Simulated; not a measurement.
## Stack of 1T-MgBr2 under alpha-Al2Se3 ferroelectric layer, shifted by two thirds of the diagonal in a perpendicular field

What dipole does a perpendicular field induce in the stack of 1T-MgBr2 under alpha-Al2Se3 ferroelectric layer, shifted by two thirds of the diagonal, and does the gap follow? A positive field points along +c.

Calculated with an electronic-structure code; plane-wave DFT, PBE-D3(BJ), built-in PAW.

Most raw output is cut from this account.

### 1. Set-up

The cell holds 8 atoms: 2 Br, 1 Mg, 3 Se and 2 Al. Its edges and angles: a = 3.835 Å, b = 3.835 Å, c = 55.438 Å, α = 90.0°, β = 90.0°, γ = 120.0°. Regions: layer 1: 1T-MgBr2, 3 atoms (2 Br and 1 Mg); layer 2: alpha-Al2Se3 ferroelectric layer, 5 atoms (3 Se and 2 Al). Vacuum lies along c.

### 2. Relaxing the slab

The starting cell is a guess, so the in-plane lattice and the atoms are relaxed first, with the slab cut off from its images along the normal.

input.yaml

```yaml
crystal:
  lattice:
    - [3.835, 0.0, 0.0]
    - [-1.9175, 3.3212074235, 0.0]
    - [0.0, 0.0, 55.4383308232]
  atoms:
    - { symbol: Br, position: [0.6666666667, 0.3333333333, 0.3896221203] }
    - { symbol: Mg, position: [0.0, 0.0, 0.4119551553] }
    - { symbol: Br, position: [0.3333333333, 0.6666666667, 0.4342881902] }
    - { symbol: Se, position: [0.6666666667, 0.3333333333, 0.4911080828] }
    - { symbol: Al, position: [0.0, 0.0, 0.5140161837] }
    - { symbol: Se, position: [0.0, 0.0, 0.557487911] }
    - { symbol: Al, position: [0.3333333333, 0.6666666667, 0.5878303033] }
    - { symbol: Se, position: [0.6666666667, 0.3333333333, 0.6103778797] }
  periodic: [true, true, false]
kpoints:
  mp_grid: { grid: [12, 12, 1] }
hamiltonian:
  xc: pbe
  dispersion: d3bj
scf:
  occupations: { method: fermi_dirac, width: 0.05 }
  convergence: { dr2_threshold: 1.0e-09 }
relax:
  f_tol: 0.004
  max_steps: 90
  cell: {}
output:
  write_potential: true
  write_density: true
  volumetric_format: npy
```

Run with:

```console
dft run input.yaml --threads 4 --pin off --max-ram 6144MiB --backend cpu --events-out ev --progress --plain --runs-dir out
```

Wall time 7.3 min (4 threads of Intel Xeon at 2.50GHz (Skylake/Cascade Lake), shared host); peak memory 1.4 GiB.

Step by step:

| step | energy less that of the first step (eV) | largest force component (eV/Å) | volume (Å³) |
| --- | --- | --- | --- |
| 1 | 0.0000 | 2.0125 | 706.11 |
| 2 | -0.6429 | 0.5063 | 701.72 |
| 3 | -0.7689 | 0.4685 | 688.53 |
| 4 | -0.7829 | 0.1832 | 676.81 |
| 5 | -0.7873 | 0.0461 | 680.54 |
| 6 | -0.7850 | 0.2059 | 679.19 |
| 7 | -0.7877 | 0.0083 | 679.97 |
| 8 | -0.7877 | 0.0041 | 679.94 |
| 9 | -0.7877 | 0.0010 | 679.89 |
| 10* | -0.7870 | 0.0010 | 679.89 |

Relaxation steps marked * repeat the geometry before them on a plane-wave basis chosen anew for their cell, so energy and pressure can jump there. Relaxation step 6 was tried and not accepted.

The run keeps the 6 symmetry operations that it works with, so distortions that break them were not tested.

| cell as run | before | after | change |
| --- | --- | --- | --- |
| a (Å) | 3.835 | 3.763 | -1.9 % |
| b (Å) | 3.835 | 3.763 | -1.9 % |

The atoms that moved most (Å, along periodic axes as changes of fractional coordinates times the final cell, across vacuum about the mean position):

| atom | dx | dy | dz | length |
| --- | --- | --- | --- | --- |
| Br1 | 0.000 | 0.000 | -0.417 | 0.417 |
| Se4 | 0.000 | 0.000 | 0.295 | 0.295 |
| Br3 | 0.000 | 0.000 | 0.177 | 0.177 |
| Al5 | 0.000 | 0.000 | 0.154 | 0.154 |
| Mg2 | 0.000 | 0.000 | -0.118 | 0.118 |
| Se8 | 0.000 | 0.000 | -0.087 | 0.087 |
| Al7 | 0.000 | 0.000 | -0.060 | 0.060 |
| Se6 | 0.000 | 0.000 | 0.056 | 0.056 |

The lattice constant a goes from 3.835 to 3.763 Å.

### 3. Single point, field 0, start network

A sawtooth potential applies the field, turning back in the middle of the vacuum. With the dipole correction the typed value is the field outside the slab. The induced dipole is small, so the SCF threshold is tight.

The cell differs from the one that the last finished run ended in (c 55.438 → 30.568 Å).

input.yaml

```yaml
crystal:
  lattice:
    - [3.7631142892, 0.0, 0.0]
    - [-1.8815571446, 3.2589525718, 0.0]
    - [0.0, 0.0, 30.5681583733]
  atoms:
    - { symbol: Br, position: [0.6666666667, 0.3333333333, 0.2944240176] }
    - { symbol: Mg, position: [0.0, 0.0, 0.3447090387] }
    - { symbol: Br, position: [0.3333333333, 0.6666666667, 0.3948367037] }
    - { symbol: Se, position: [0.6666666667, 0.3333333333, 0.5017644642] }
    - { symbol: Al, position: [0.0, 0.0, 0.5386909544] }
    - { symbol: Se, position: [0.0, 0.0, 0.614323774] }
    - { symbol: Al, position: [0.3333333333, 0.6666666667, 0.665545508] }
    - { symbol: Se, position: [0.6666666667, 0.3333333333, 0.7055759824] }
kpoints:
  mp_grid: { grid: [12, 12, 1] }
  band_path:
    path: [[0, 0, 0], [0.5, 0, 0], [0.33333333, 0.33333333, 0], [0, 0, 0]]
    npoints: 16
hamiltonian:
  xc: pbe
  dispersion: d3bj
scf:
  occupations: { method: fermi_dirac, width: 0.02585 }
  convergence: { dr2_threshold: 1.0e-10 }
efield:
  axis: 3
  dipole_correction: true
  ramp_position: 0.97
  ramp_width: 0.06
  amplitude: 0
output:
  dos: { projected: true, e_range: [-6, 5] }
  write_potential: true
  write_density: true
  volumetric_format: npy
  elf: true
```

It took 46 s on 4 threads; peak memory 1.1 GiB.

This step gave:

```yaml
gap_on_the_k_mesh: 1.629 eV
dipole_along_the_normal: -0.1248 e·Å
gap_along_the_path: 1.620 eV
smallest_direct_gap_along_the_path: 1.828 eV
step_between_the_vacuum_levels: 1.842 eV
ionisation_energy_upper_face: 6.467 eV
electron_affinity_upper_face: 4.847 eV
ionisation_energy_lower_face: 4.626 eV
gap_the_smaller_of_path_and_mesh: 1.620 eV
```

Running mean over a fixed 2.7 Å (it still follows the layers) of the planar mean; the ramp of the sawtooth is left out. The electron's electrostatic potential energy less the Fermi level by z:

z (Å), electron's electrostatic potential energy less the Fermi level (eV) and a bar from the least value:
```
        4       3.81 ##########################
        5       3.80 ##########################
        6       3.78 ##########################
        7       3.13 ########################
        8      -1.51 ##############
        9      -5.14 #####
       10      -7.46 
       11      -7.39 
       12      -5.50 ####
       13      -2.15 ############
       14       0.27 ##################
       15      -2.86 ###########
       16      -4.84 ######
       17      -3.11 ##########
       18      -1.76 #############
       19      -2.44 ###########
       20      -3.86 ########
       21      -3.38 #########
       22      -0.48 ################
       23       3.30 #########################
       24       5.43 ##############################
       25       5.64 ##############################
       26       5.65 ##############################
       27       5.65 ##############################
```

The density of states has structure finer than the step of the table below, so its rows give means over 0.25 eV, whole bins alone (the curve runs from -6 to 2.79 eV). Peaks (eV: height): -5.120: 12.1, -4.900: 10.9, -4.510: 11.3, -4.320: 11.0, -4.130: 15.0, -3.570: 10.7, -1.310: 11.4.

The density of states by energy, zero at the Fermi level of the run, which the smearing sets inside the gap; means over each step:

| energy (eV) | density of states (states/eV a cell) |
| --- | --- |
| -5.75 | 2.29 |
| -5.50 | 2.52 |
| -5.25 | 4.62 |
| -5.00 | 8.04 |
| -4.75 | 6.66 |
| -4.50 | 6.95 |
| -4.25 | 9.91 |
| -4.00 | 11.1 |
| -3.75 | 6.02 |
| -3.50 | 5.30 |
| -3.25 | 4.30 |
| -3.00 | 3.31 |
| -2.75 | 2.72 |
| -2.50 | 2.32 |
| -2.25 | 2.16 |
| -2.00 | 2.38 |
| -1.75 | 3.90 |
| -1.50 | 2.50 |
| -1.25 | 5.77 |
| -1.00 | 1.62 |
| -0.75 | 0.378 |
| -0.50 | 0 |
| -0.25 | 0 |
| 0.00 | 0 |
| 0.25 | 0 |
| 0.50 | 0 |
| 0.75 | 0.0779 |
| 1.00 | 0.799 |
| 1.25 | 1.27 |
| 1.50 | 2.95 |
| 1.75 | 2.61 |
| 2.00 | 3.38 |
| 2.25 | 4.59 |
| 2.50 | 4.20 |

Projected DOS per atom over height of the atomic layer and energy from the Fermi level. Layers: Br Mg Br Se Al Se Al Se from below.

Values in states/eV, 22 rows by 8 columns, each cell a mean:
```
0.23 1.00 0.23 0.28 0.72 0.30 0.48 0.22
0.13 0.59 0.13 0.49 1.26 0.44 0.49 0.25
0.03 0.11 0.03 0.48 1.09 0.17 0.39 0.17
0.01 0.02 0.01 0.43 0.95 0.08 0.42 0.17
0.00 0.01 0.00 0.15 0.37 0.01 0.12 0.05
0.00 0.00 0.00 0.00 0.00 0.00 0.00 0.00
0.00 0.00 0.00 0.00 0.00 0.00 0.00 0.00
0.00 0.00 0.00 0.00 0.00 0.00 0.00 0.00
0.00 0.00 0.00 0.00 0.00 0.01 0.00 0.01
0.00 0.00 0.00 0.02 0.02 0.62 0.10 0.99
0.00 0.00 0.00 0.12 0.11 1.64 0.11 2.51
0.00 0.00 0.00 0.16 0.12 0.93 0.24 2.14
0.00 0.00 0.01 0.16 0.05 0.79 0.24 0.92
0.00 0.00 0.01 0.24 0.06 0.95 0.33 0.84
0.01 0.00 0.05 1.01 0.12 1.05 0.43 0.70
0.40 0.00 0.41 1.72 0.25 0.76 0.43 0.64
2.26 0.00 2.30 1.39 0.36 0.33 0.24 0.40
3.35 0.01 3.09 1.47 0.50 0.71 0.42 0.60
1.83 0.02 1.62 1.20 0.41 0.62 0.27 0.32
1.86 0.02 1.75 1.17 0.53 1.35 0.56 0.46
0.81 0.02 0.92 0.54 0.22 0.19 0.13 0.13
0.58 0.01 0.72 0.23 0.12 0.28 0.25 0.23
```
Columns: height of the atomic layer (Å) from 9 to 21.6 (not evenly spaced); rows upwards: energy from the Fermi level (eV) from -5.96 to 2.77.

Electronic bands along the path, in eV, zero at the Fermi level of the run, which the smearing sets inside the gap:

| point | band 36 | band 37 | band 38 | band 39 | band 40 | band 41 | band 42 | band 43 |
| --- | --- | --- | --- | --- | --- | --- | --- | --- |
| Γ | -1.30 | -1.30 | -0.88 | -0.88 | 0.95 | 1.71 | 2.30 | 2.72 |
| halfway | -2.58 | -2.24 | -1.62 | -0.96 | 1.59 | 2.31 | 2.73 | 2.96 |
| M | -3.23 | -2.80 | -1.64 | -1.26 | 0.80 | 1.34 | 1.89 | 2.08 |
| halfway | -3.42 | -3.24 | -2.21 | -1.29 | 1.42 | 2.13 | 2.59 | 2.86 |
| K | -3.58 | -3.42 | -2.76 | -1.19 | 1.38 | 2.28 | 3.04 | 3.87 |
| halfway | -3.36 | -2.04 | -1.71 | -1.41 | 2.30 | 2.63 | 3.06 | 3.34 |
| Γ | -1.30 | -1.30 | -0.88 | -0.88 | 0.95 | 1.71 | 2.30 | 2.72 |

Valence density in the ca plane at fractional y = 1.000, with atoms of Mg and Al and Se within 0.2 Å of it. It is the smooth field of the valence electrons, not physical close to the nuclei.

Ten steps, logarithmic in the rise over the least value, from '0' (0 e/Å³) to '9' (33 e/Å³), each cell a mean:
```
00000058730000000000000000123787310000000000
00000013210000000000001000112343210000000000
00000000000000000000011100001111100001000000
00111100001111000000111100000000000111110000
00111100001111000001111100000000001111110000
00111100001111000001111100000000000111110000
00011000001110000000111100000111100111100000
00000001100000000000011100011232110000000000
00000036520000000000000000112565210000000000
00000169840000000000000000123898310000000000
```
Columns run along c (16.0 Å, from fractional 0.26 to 0.78 of the cell), rows up along a (3.8 Å). Atoms in or near the plane, at fractional coordinates: Mg at (0.34, 0.00), Al at (0.54, 0.00), Se at (0.61, 0.00).

ELF in the ca plane at fractional y = 1.000, with atoms of Mg and Al and Se within 0.2 Å of it. It is the smooth field of the valence electrons, not physical close to the nuclei.

Ten even steps from '0' (0.00) to '9' (0.87), each cell a mean:
```
00000044420000000000231002998536862000000000
01233112201321000012456423788889862112211000
24677510026765300035678753467899742456554210
57888741258888510157788752123455434788877531
68999741258998620268877641000111236999988642
68898741258998610267787741011233335899887642
46788631147887410146788753245787633577765421
12455201013543100023577633678899852234332100
00111024410110000001243103898767862000000000
00000043330000000000120112998414862000000000
```
Columns run along c (16.0 Å, from fractional 0.26 to 0.78 of the cell), rows up along a (3.8 Å). Atoms in or near the plane, at fractional coordinates: Mg at (0.34, 0.00), Al at (0.54, 0.00), Se at (0.61, 0.00).

Electrostatic potential energy in the ca plane at fractional y = 1.000, with atoms of Mg and Al and Se within 0.2 Å of it. With pseudopotentials it is smooth inside the atoms' cores, unlike the true potential.

Ten even steps from '0' (-19 eV) to '9' (6 eV), each cell a mean:
```
99999999999999999999874000057899999987403412
99999999999999999999876211368899999988620015
99999999999999999998887655678889999987765467
99999999999999999988777877877788999887677788
99999999999999999987777888876678999876677889
99999999999999999987778888877778999876677888
99999999999999999998877767777889999987766678
99999999999999999999886433578899999988642236
99999999999999999999875000157899999987511103
99999999999999999999873000047899999987304521
```
Columns run along c (16.0 Å, from fractional 0.06 to 0.58 of the cell; values clipped at the 3rd and 97th percentile), rows up along a (3.8 Å). Atoms in or near the plane, at fractional coordinates: Mg at (0.34, 0.00), Al at (0.54, 0.00).

The gap is 1.62 eV, with the valence edge 6.47 eV and the conduction edge 4.85 eV under the upper vacuum level.

### 4. Single point, field 0.1 V/Å

input.yaml: that of step 3 with these lines changed.

```diff
@@ -28,7 +28,6 @@
   dipole_correction: true
-  ramp_position: 0.97
-  ramp_width: 0.06
-  amplitude: 0
+  ramp_position: 0.964
+  ramp_width: 0.072
+  amplitude: 0.1
 output:
-  dos: { projected: true, e_range: [-6, 5] }
   write_potential: true
@@ -36,2 +35 @@
   volumetric_format: npy
-  elf: true
```

Elapsed: 47 s, on 4 threads; peak memory 0.97 GiB.

The dipole is -0.0410 e·Å, 0.0838 e·Å from its value without field, and the gap 1.583 eV.

### 5. Single point, field -0.1 V/Å

input.yaml: that of step 4 with these lines changed.

```diff
@@ -30,3 +30,3 @@
   ramp_width: 0.072
-  amplitude: 0.1
+  amplitude: -0.1
 output:
```

Wall time 45 s (4 threads); peak memory 0.97 GiB.

The dipole is -0.209 e·Å, -0.0837 e·Å from its value without field, and the gap 1.656 eV.

### 6. Response, atoms held

This step: plane-wave DFT, PBE-D3(BJ), built-in PAW; response to a field along the normal, atoms held.

The dipoles give the slope, and the difference of two potentials shows where the field is screened.

Numbers from this step:

```yaml
equivalent_conductor_thickness_p_eps_0ae: 12.36 Å
distance_between_the_outer_atoms: 12.57 Å
```

Table of dipole of the cell by applied field:

| applied field (V/Å) | dipole of the cell (e·Å) |
| --- | --- |
| -0.1000 | -0.209 |
| 0.0000 | -0.125 |
| 0.1000 | -0.0410 |

Local field over the applied field, running mean. From the potentials at -0.1 and 0.1 V/Å; running mean over 2.8 Å. Table of local field over applied field by z:

z (Å), local field over applied field and a bar:
```
      4.5      0.999 ##############################
      5.0      0.997 ##############################
      5.5      0.991 ##############################
      6.0      0.971 #############################
      6.5      0.919 ###########################
      7.0      0.815 ########################
      7.5      0.671 ###################
      8.0      0.514 ##############
      8.5      0.370 ##########
      9.0      0.277 #######
      9.5      0.235 #####
     10.0      0.222 #####
     10.5      0.215 #####
     11.0      0.220 #####
     11.5      0.232 #####
     12.0      0.258 ######
     12.5      0.311 ########
     13.0      0.374 ##########
     13.5      0.403 ###########
     14.0      0.392 ##########
     14.5      0.335 #########
     15.0      0.244 ######
     15.5      0.173 ###
     16.0      0.138 ##
     16.5      0.124 ##
     17.0      0.119 ##
     17.5      0.113 #
     18.0      0.092 #
     18.5      0.072 
     19.0      0.069 
     19.5      0.066 
     20.0      0.066 
     20.5      0.084 #
     21.0      0.115 ##
     21.5      0.174 ###
     22.0      0.288 #######
     22.5      0.444 ############
     23.0      0.609 #################
     23.5      0.763 ######################
     24.0      0.884 ##########################
     24.5      0.953 #############################
     25.0      0.983 #############################
     25.5      0.994 ##############################
     26.0      0.998 ##############################
```

The induced electron density oscillates, so the rows of the table below give means over windows of 3.04 Å about each position, cut where the curve ends. Its maxima inside the range that stand out by 2 % of the span (Å: e/Å³ per V/Å): 8.1: 0.00370, 11.0: 0.00230, 14.4: 0.00305, 17.4: 0.00155, 18.5: 5.6e-4, 20.5: 0.00158. Its minima: 9.9: -0.00234, 12.9: -0.00304, 16.4: -0.00192, 18.3: 2.7e-4, 19.5: -0.00174, 22.6: -0.00357.

Electrons, planar mean, per unit field. Table of induced electron density by z; means over each step:

z (Å), induced electron density (e/Å³ per V/Å) and a bar from the least value:
```
     5.62    0.00019 ###################
     8.66    0.00103 ##############################
    11.70   -0.00039 ###########
    14.74    0.00082 ###########################
    17.78    0.00011 ##################
    20.82   -0.00050 ##########
    23.86   -0.00126
```

The smaller of the gaps on the path and on the k-mesh, counted as 0 under 0.03 eV. Gap against applied field:

| applied field (V/Å) | gap (eV) |
| --- | --- |
| -0.1000 | 1.66 |
| 0.0000 | 1.62 |
| 0.1000 | 1.58 |

By hand: between -0.1 and 0.1 V/Å the dipole changes by 0.1675 e·Å, a slope of 0.8375 e·Å²/V. A perfect conductor of thickness t has p = ε₀AEt, so t = 180.95 × 0.8375 / 12.264 = 12.36 Å (e/ε₀ = 180.95 V·Å, A in Å²).

The induced dipole is that of a conductor 12.36 Å thick.

### 7. What came out

```
gap without field                          : 1.62 eV
ionisation energy, upper face              : 6.47 eV
electron affinity, upper face              : 4.85 eV
step between the vacuum levels             : 1.84 eV
equivalent conductor thickness, atoms held : 12.4 Å
```

In words: The induced dipole equals that of a perfect conductor 12.36 Å thick, while the outer atoms lie 12.57 Å apart; an out-of-plane ε follows only once a thickness t is chosen, by 1 − 1/ε = 12.36 Å / t. The two faces differ: the vacuum level above lies 1.84 eV higher than the one below. The gap goes from 1.62 eV to 1.66 eV at -0.1 V/Å. Semilocal functionals give gaps that are too small, and excitons are not included. Spin-orbit coupling is left out.

[Logs are printed without paths, hosts, clocks, repeated set-up lines and the standing remarks that a program may print on its own settings, such as how far it seeks lower states.]

[Hosts, paths, dates, database ids (printed as entryN), source tags and the programs' standing remarks are cut or masked in the printed files.]

[Maps of the electrostatic potential energy from the program leave out the sawtooth potential of an applied field or a dipole correction, so their vacuum need not be flat; planar profiles and work functions include it.]
